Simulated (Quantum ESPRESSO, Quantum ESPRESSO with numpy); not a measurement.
# SiGe ([001] superlattice of 4 + 4 atomic layers, cell built by hand): band edges, effective masses and transport, part 2 of 3

How do electrons and holes move in SiGe ([001] superlattice of 4 + 4 atomic layers, cell built by hand)? Find the band edges, their curvature and the transport coefficients against doping.

Quantum ESPRESSO 7.5; DFT PBEsol, scalar-relativistic, plane waves, GBRV ultrasoft pseudopotentials.

So far. Step 6 (Bands along a path): On this path the gap is indirect, 0.26 eV, with the valence top at Γ and the conduction bottom at Z. The least direct gap is 0.34 eV. Step 9 (Effective masses): The refined gap is 0.257 eV, within a few meV of the value on the ground-state mesh.

The structure was built from a prototype and need not be the compound's stable phase.

### Step 10. Boltzmann transport at constant relaxation time (continued)

Rigid bands, constant relaxation time; rows that the mesh does not resolve are left out. Transport, by row, the first 40 of 46 rows:

```
T (K)  doping (cm^-3, + holes)  mu - E_VBM (eV)  S x (uV/K)  S y (uV/K)  S z (uV/K)  sigma/tau x (1/(Ω m s))  sigma/tau y (1/(Ω m s))  sigma/tau z (1/(Ω m s))  kappa_e/tau x (W/(m K s))  kappa_e/tau y (W/(m K s))  kappa_e/tau z (W/(m K s))  S² sigma/tau x (W/(m K² s))  S² sigma/tau y (W/(m K² s))  S² sigma/tau z (W/(m K² s))  R_H, B along z (cm³/C)  Lorenz number (1e-8 V²/K²)  conductivity mass (m_e)  minority/majority carriers  mean S with tau ~ 1/DOS (uV/K)
  300                 -1.00e21           0.6359       -46.4       -37.3         -67                  8.02e19                  9.94e19                  4.09e19                    5.90e14                    7.31e14                    3.04e14                      1.72e11                      1.38e11                      1.84e11                -0.00316                        2.46                    0.383                    2.20e-13                           -21.1
  300                 -3.00e20           0.4879       -70.4       -55.3        -102                  2.73e19                  4.13e19                  8.63e18                    1.91e14                    2.92e14                    6.02e13                      1.35e11                      1.26e11                      8.99e10                 -0.0137                        2.34                    0.328                    2.20e-10                             -22
  300                 -1.00e20           0.3862      -100.6       -84.8      -231.4                  8.18e18                  1.59e19                  1.00e18                    6.57e13                    1.13e14                    8.75e12                      8.27e10                      1.14e11                      5.36e10                 -0.0515                        2.49                    0.338                     3.40e-8                           -40.6
  300                 -1.00e19           0.2664      -221.6      -223.1      -236.1                  8.91e17                  1.77e18                  6.78e16                    5.74e12                    1.07e13                    8.31e11                      4.38e10                      8.79e10                       3.78e9                  -0.606                        2.11                     0.31                     3.50e-5                          -168.7
  300                 -3.00e18           0.2294      -317.2      -319.4      -318.1                  2.74e17                  5.39e17                  2.12e16                    1.72e12                    3.22e12                    3.03e11                      2.75e10                      5.50e10                       2.15e9                   -2.03                         2.1                    0.304                     4.90e-4                          -263.9
  300                 -1.00e18           0.1993      -406.2      -408.9      -332.1                  9.25e16                  1.82e17                  7.64e15                    6.84e11                    1.27e12                    3.15e11                      1.53e10                      3.04e10                       8.43e8                   -6.06                        2.68                    0.301                      0.0047                          -351.9
  300                 -1.00e17           0.1468      -418.5      -434.6       440.6                  1.42e16                  2.77e16                  4.89e15                    9.09e11                    1.61e12                    4.16e11                       2.49e9                       5.23e9                       9.49e8                   -34.2                        20.9                        -                        0.26                          -318.3
  300                  1.00e17           0.1123       196.9       152.8       558.2                  9.83e15                  1.84e16                  1.51e16                    1.26e12                    2.30e12                    2.11e11                       3.81e8                       4.29e8                       4.71e9                   -11.9                          29                        -                        0.26                           250.2
  300                  1.00e18           0.0599         465       432.8         408                  4.91e16                  8.90e16                  1.10e17                    6.19e11                    1.05e12                    6.39e11                      1.06e10                      1.67e10                      1.82e10                    2.48                         3.1                    0.343                      0.0047                           361.1
  300                  3.00e18           0.0299       382.3       351.2       315.9                  1.48e17                  2.66e17                  3.24e17                    1.24e12                    1.97e12                    1.87e12                      2.17e10                      3.28e10                      3.24e10                   0.877                        2.29                    0.344                     4.90e-4                           274.5
  300                  1.00e19          -0.0067       283.1         254       218.9                  5.23e17                  9.03e17                  1.05e18                    4.12e12                    6.35e12                    6.36e12                      4.19e10                      5.82e10                      5.01e10                   0.266                        2.27                    0.342                     3.60e-5                           176.8
  300                  1.00e20          -0.1145       135.8       116.5       102.1                  6.78e18                  9.35e18                  7.73e18                    5.36e13                    7.10e13                    6.41e13                      1.25e11                      1.27e11                      8.06e10                  0.0318                        2.64                    0.354                     5.60e-8                            38.8
  300                  3.00e20          -0.1962        89.9        80.8        84.4                  2.35e19                  2.76e19                  2.19e19                    1.58e14                    1.91e14                    1.52e14                      1.90e11                      1.80e11                      1.56e11                  0.0143                        2.29                    0.347                    7.90e-10                            53.7
  300                  1.00e21          -0.3709        28.3        26.7        22.9                  8.35e19                  9.07e19                  7.24e19                    5.80e14                    6.34e14                    4.95e14                      6.67e10                      6.48e10                      3.81e10                 0.00436                        2.31                    0.343                    2.70e-13                            15.5
  600                 -1.00e21           0.6247       -87.2       -73.2        -117                  8.12e19                  9.91e19                  4.36e19                    1.19e15                    1.44e15                    6.07e14                      6.17e11                      5.31e11                      5.97e11                -0.00332                        2.41                    0.378                     2.10e-7                           -35.8
  600                 -3.00e20           0.4655        -132      -108.6      -190.3                  2.61e19                  3.84e19                  9.28e18                    3.80e14                    5.37e14                    1.42e14                      4.55e11                      4.53e11                      3.36e11                 -0.0135                        2.39                    0.344                     1.50e-5                           -45.7
  600                 -1.00e20           0.3571        -188      -161.1      -292.6                  8.53e18                  1.46e19                  1.98e18                    1.34e14                    2.00e14                    3.49e13                      3.01e11                      3.80e11                      1.69e11                 -0.0472                        2.45                    0.336                     3.80e-4                           -92.3
  600                 -3.00e19           0.2683      -258.9      -237.8        -353                  2.59e18                  4.72e18                  4.59e17                    4.92e13                    7.19e13                    2.15e13                      1.73e11                      2.67e11                      5.72e10                   -0.17                        3.06                    0.329                       0.007                          -166.2
  600                 -1.00e19           0.2058        -297      -289.5      -163.8                  9.63e17                  1.76e18                  2.04e17                    4.02e13                    5.46e13                    3.26e13                      8.50e10                      1.48e11                       5.47e9                   -0.45                        7.24                        -                       0.066                          -213.7
  600                 -3.00e18           0.1602      -202.8      -234.4       191.7                  5.13e17                  9.04e17                  2.07e17                    5.67e13                    7.68e13                    3.18e13                      2.11e10                      4.97e10                       7.60e9                  -0.673                          17                        -                        0.36                          -157.6
  600                 -1.00e18           0.1424      -101.3      -155.7         288                  4.45e17                  7.56e17                  2.48e17                    6.35e13                    8.83e13                    2.75e13                       4.56e9                      1.83e10                      2.06e10                  -0.598                        20.6                        -                         0.7                           -87.9
  600                 -1.00e17            0.134       -41.9      -105.8         318                  4.30e17                  7.15e17                  2.77e17                    6.54e13                    9.24e13                    2.54e13                       7.56e8                       8.00e9                      2.80e10                  -0.508                        21.5                        -                        0.97                           -46.7
  600                  1.00e17           0.1321       -28.1       -93.7       323.4                  4.28e17                  7.08e17                  2.84e17                    6.56e13                    9.32e13                    2.49e13                       3.37e8                       6.22e9                      2.97e10                  -0.483                        21.6                        -                        0.97                             -37
  600                  1.00e18           0.1237          35       -36.9       342.5                  4.26e17                  6.89e17                  3.21e17                    6.59e13                    9.54e13                    2.30e13                       5.21e8                       9.37e8                      3.77e10                  -0.361                        21.4                        -                         0.7                             7.1
  600                  3.00e18            0.106       160.2          86       360.6                  4.56e17                  7.04e17                  4.26e17                    6.23e13                    9.38e13                    1.98e13                      1.17e10                       5.20e9                      5.54e10                 -0.0854                        18.5                        -                        0.36                            94.8
  600                  1.00e19           0.0611         322       274.9       335.7                  7.78e17                  1.10e18                  9.22e17                    4.31e13                    6.77e13                    1.93e13                      8.07e10                      8.34e10                      1.04e11                   0.207                        7.73                        -                       0.067                             205
  600                  3.00e19          8.00e-4       304.1       275.7       265.5                  2.10e18                  2.84e18                  2.50e18                    4.00e13                    5.73e13                    3.78e13                      1.94e11                      2.15e11                      1.76e11                   0.113                        3.03                    0.344                      0.0074                           180.3
  600                  1.00e20           -0.081         220       200.5       190.8                  7.36e18                  9.29e18                  7.73e18                    9.67e13                    1.25e14                    1.07e14                      3.56e11                      3.73e11                      2.81e11                  0.0384                        2.25                    0.347                     4.60e-4                           116.7
  600                  3.00e20          -0.1799         141       131.2         130                  2.40e19                  2.77e19                  2.23e19                    2.77e14                    3.32e14                    2.65e14                      4.77e11                      4.78e11                      3.77e11                  0.0144                        1.97                    0.343                     2.30e-5                            88.6
  600                  1.00e21          -0.3648        56.5        54.3        48.2                  8.04e19                  8.74e19                  6.86e19                    1.01e15                    1.10e15                    8.19e14                      2.57e11                      2.58e11                      1.60e11                 0.00438                        2.06                    0.358                     1.90e-7                            30.1
  900                 -1.00e21           0.6053      -124.3      -107.5      -151.6                  8.16e19                  9.78e19                  4.54e19                    1.74e15                    2.10e15                    8.45e14                      1.26e12                      1.13e12                      1.04e12                 -0.0035                        2.31                    0.376                     3.50e-5                           -53.9
  900                 -3.00e20           0.4306      -184.9      -157.9      -243.7                  2.55e19                  3.56e19                  1.06e19                    5.80e14                    7.67e14                    2.41e14                      8.71e11                      8.87e11                      6.28e11                 -0.0132                        2.46                    0.355                      0.0011                           -80.7
  900                 -1.00e20             0.31      -244.2      -215.3      -305.8                  8.74e18                  1.34e19                  2.98e18                    2.78e14                    3.61e14                    1.56e14                      5.21e11                      6.24e11                      2.79e11                 -0.0419                        3.51                    0.341                       0.015                          -130.9
  900                 -3.00e19           0.2125      -235.4      -228.5        -142                  3.41e18                  5.34e18                  1.31e18                    3.03e14                    3.61e14                    2.43e14                      1.89e11                      2.79e11                      2.63e10                  -0.097                          10                        -                        0.15                          -144.2
  900                 -1.00e19            0.164      -126.9      -152.7          75                  2.44e18                  3.68e18                  1.26e18                    3.77e14                    4.54e14                    2.48e14                      3.92e10                      8.58e10                       7.09e9                 -0.0939                        16.3                        -                         0.5                           -85.2
  900                 -3.00e18           0.1444       -54.6       -94.3       152.6                  2.28e18                  3.36e18                  1.37e18                    3.96e14                    4.87e14                    2.31e14                       6.79e9                      2.99e10                      3.18e10                 -0.0705                        17.7                        -                        0.81                           -42.4
  900                 -1.00e18           0.1387       -31.6       -74.8       171.8                  2.26e18                  3.30e18                  1.41e18                    3.98e14                    4.94e14                    2.25e14                       2.25e9                      1.84e10                      4.17e10                 -0.0613                        17.8                        -                        0.93                           -28.5
  900                 -1.00e17           0.1361         -21       -65.6       179.9                  2.25e18                  3.27e18                  1.44e18                    3.99e14                    4.97e14                    2.22e14                       9.97e8                      1.41e10                      4.64e10                 -0.0569                        17.8                        -                        0.99                           -22.1
  900                  1.00e17           0.1355       -18.7       -63.6       181.6                  2.25e18                  3.27e18                  1.44e18                    3.99e14                    4.97e14                    2.21e14                       7.86e8                      1.32e10                      4.75e10                 -0.0559                        17.8                        -                        0.99                           -20.6
  900                  1.00e18            0.133        -8.1       -54.3       189.2                  2.25e18                  3.25e18                  1.46e18                    3.99e14                    4.99e14                    2.18e14                       1.47e8                       9.58e9                      5.25e10                 -0.0513                        17.8                        -                        0.93                           -14.1
```

(Part 2 of 3 ends here.)

Simulated data, not a measurement (program: Quantum ESPRESSO with numpy).

Wall times in the study that this comes from, which may hold more runs than are used here (Quantum ESPRESSO's pw.x, PBEsol, SiGe, 8 atoms, cutoff 45 Ry), all on 4 MPI ranks of Intel Xeon Platinum 8259CL at 2.50GHz (Skylake/Cascade Lake), shared host:

| run | k-mesh | dense mesh | runs | wall time |
| --- | --- | --- | --- | --- |
| SCF | 6×6×2 | – | 1 | 47 s |
| cell relaxation | 8×8×4 | – | 1 | 18 min |
| SCF | 8×8×4 | – | 1 | 2.1 min |
| states at fixed density | 12×12×6 | 12×12×6 | 1 | 2.7 min |
| bands at fixed density | – | – | 4 | 18 s to 2.9 min each |

Each time is that of one step. Some steps read the files of earlier runs, which need not all be listed here.

[Launcher and loader lines and one remark on files are left out of these logs.]

[Logs are printed without paths, hosts, clocks, repeated set-up lines and the standing remarks that a program may print on its own settings, such as how far it seeks lower states.]

[Hosts, paths, dates, database ids (printed as entryN), source tags and the programs' standing remarks are cut or masked in the printed files.]
